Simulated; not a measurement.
## C(110) slab, H on the bottom face, stepped (108 atoms): a reference run and its variants

The cell holds 108 atoms: 84 C and 24 H. Cell: a = 10.089 Å, b = 10.701 Å, c = 14.673 Å, α = 90.0°, β = 90.0°, γ = 90.0°. It derives from C (diamond-structure). Diamond-structure C (a = 3.567 Å), (110) slab of 4 atomic planes, 4 x 3 surface cells, H on the broken bonds of the bottom face, 10 Å of vacuum; the top repeat layer removed from part of the cell (two steps); displaced by a Gaussian of 0.02 Å. Regions: slab, 84 atoms (84 C); hydrogen, 24 atoms (24 H). Vacuum lies along c.

Geometry: as in the input.

Reference run: Kohn-Sham DFT, PBE+D3(BJ), PAW (set soft_2), plane waves, cutoff 420 eV, Γ point, fermi-dirac smearing of 0.05 eV.

* r.m.s. force component: 1.51 eV/Å
* SCF cycles: 13
* time: 21 s on 4 threads of Arm Neoverse V2, shared host

Variants, in no order:
A. cutoff 300 eV
B. own harder PAW set (820 eV)
C. isolated slab (cell lengthened by the program)
D. cutoff 500 eV

In doubt: the hybrid run may have settled on a false gap or state (in some of the runs), so the values of those runs are not to be relied on; a hybrid run on one k-point (in some of the runs), which bears on gaps, levels and energies.

**Question.** Rank the variants by how far their forces lie from the reference's, least first.

B, D, C, A.

| variant | Δ force, r.m.s. (meV/Å) | share of r.m.s. force (%) |
| --- | --- | --- |
| B. own harder PAW set (820 eV) | 1.82 | 0.121 |
| D. cutoff 500 eV | 2.88 | 0.191 |
| C. isolated slab (cell lengthened by the program) | 25.3 | 1.68 |
| A. cutoff 300 eV | 56.8 | 3.76 |

The slab bears a dipole and has periodic images along its normal, so a spurious field crosses the vacuum. The main run has no spin polarisation, so any moments at edges, vacancies or dangling bonds can't form in it.

[Hosts, paths, dates, database ids (printed as entryN), source tags and the programs' standing remarks are cut or masked in the printed files.]
